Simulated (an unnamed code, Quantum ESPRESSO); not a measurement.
# 1T-ZrS2, 2 layers, AA stacking: the energy at a withheld member of a series

Method. Quantum ESPRESSO 7.5, PBE-D3(BJ), GBRV ultrasoft. Cell and atoms are first relaxed with a D3(BJ) correction; each strained cell is then held and the atoms relax in it. A periodic run with 15 Å of vacuum in the starting cell gives the vacuum levels, and bands follow along a path. The series steps biaxial strain. Energies count from the lowest.

| biaxial strain | energy (eV) |
| --- | --- |
| -4 % | 0.2309 |
| -3 % | 0.1272 |
| -2 % | 0.0553 |
| -1 % | 0.0137 |
| 0 % | 0.0000 |
| 1 % | 0.0131 |
| 2 % | 0.0512 |
| 3 % | 0.1118 |

**Question.** What is the energy at 4 %?

By hand: The rows at 2 % and 3 % give a slope of (0.1118 − (0.0512))/(3 − (2)) = 0.0606, so a straight line gives 0.1724 eV. A parabola through these and the row at 1 % gives 0.1949 eV.

**The withheld run.** 0.1948 eV. The line misses by −0.0224 and the parabola by +0.0001 eV. The parabola does better.

Caveats: Semilocal gaps are too small; the 1×1 cell can't ripple over many cells under compression as a free sheet would. No spin-orbit coupling.

Measured cost of this study's runs, whether or not they are used above (ZrS2, 6 atoms), all on 4 MPI ranks of Arm Neoverse V1, shared host:

| program | run | level | k-mesh | cutoff | runs | wall time |
| --- | --- | --- | --- | --- | --- | --- |
| Quantum ESPRESSO's pw.x | relaxation of atoms | PBE-D3(BJ) | 12×12×1 | 50 Ry | 9 | 55 s to 17 min each |
| Quantum ESPRESSO's pw.x | SCF | PBE | 12×12×1 | 40 Ry | 9 | 38 to 45 s each |
| Quantum ESPRESSO's pp.x | post-processing | PBE | – | – | 9 | 1.1 s each |
| Quantum ESPRESSO's pw.x | bands at fixed density | PBE | – | 40 Ry | 9 | 43 to 46 s each |

Each time is that of one step. Some steps read the files of earlier runs, which need not all be listed here.
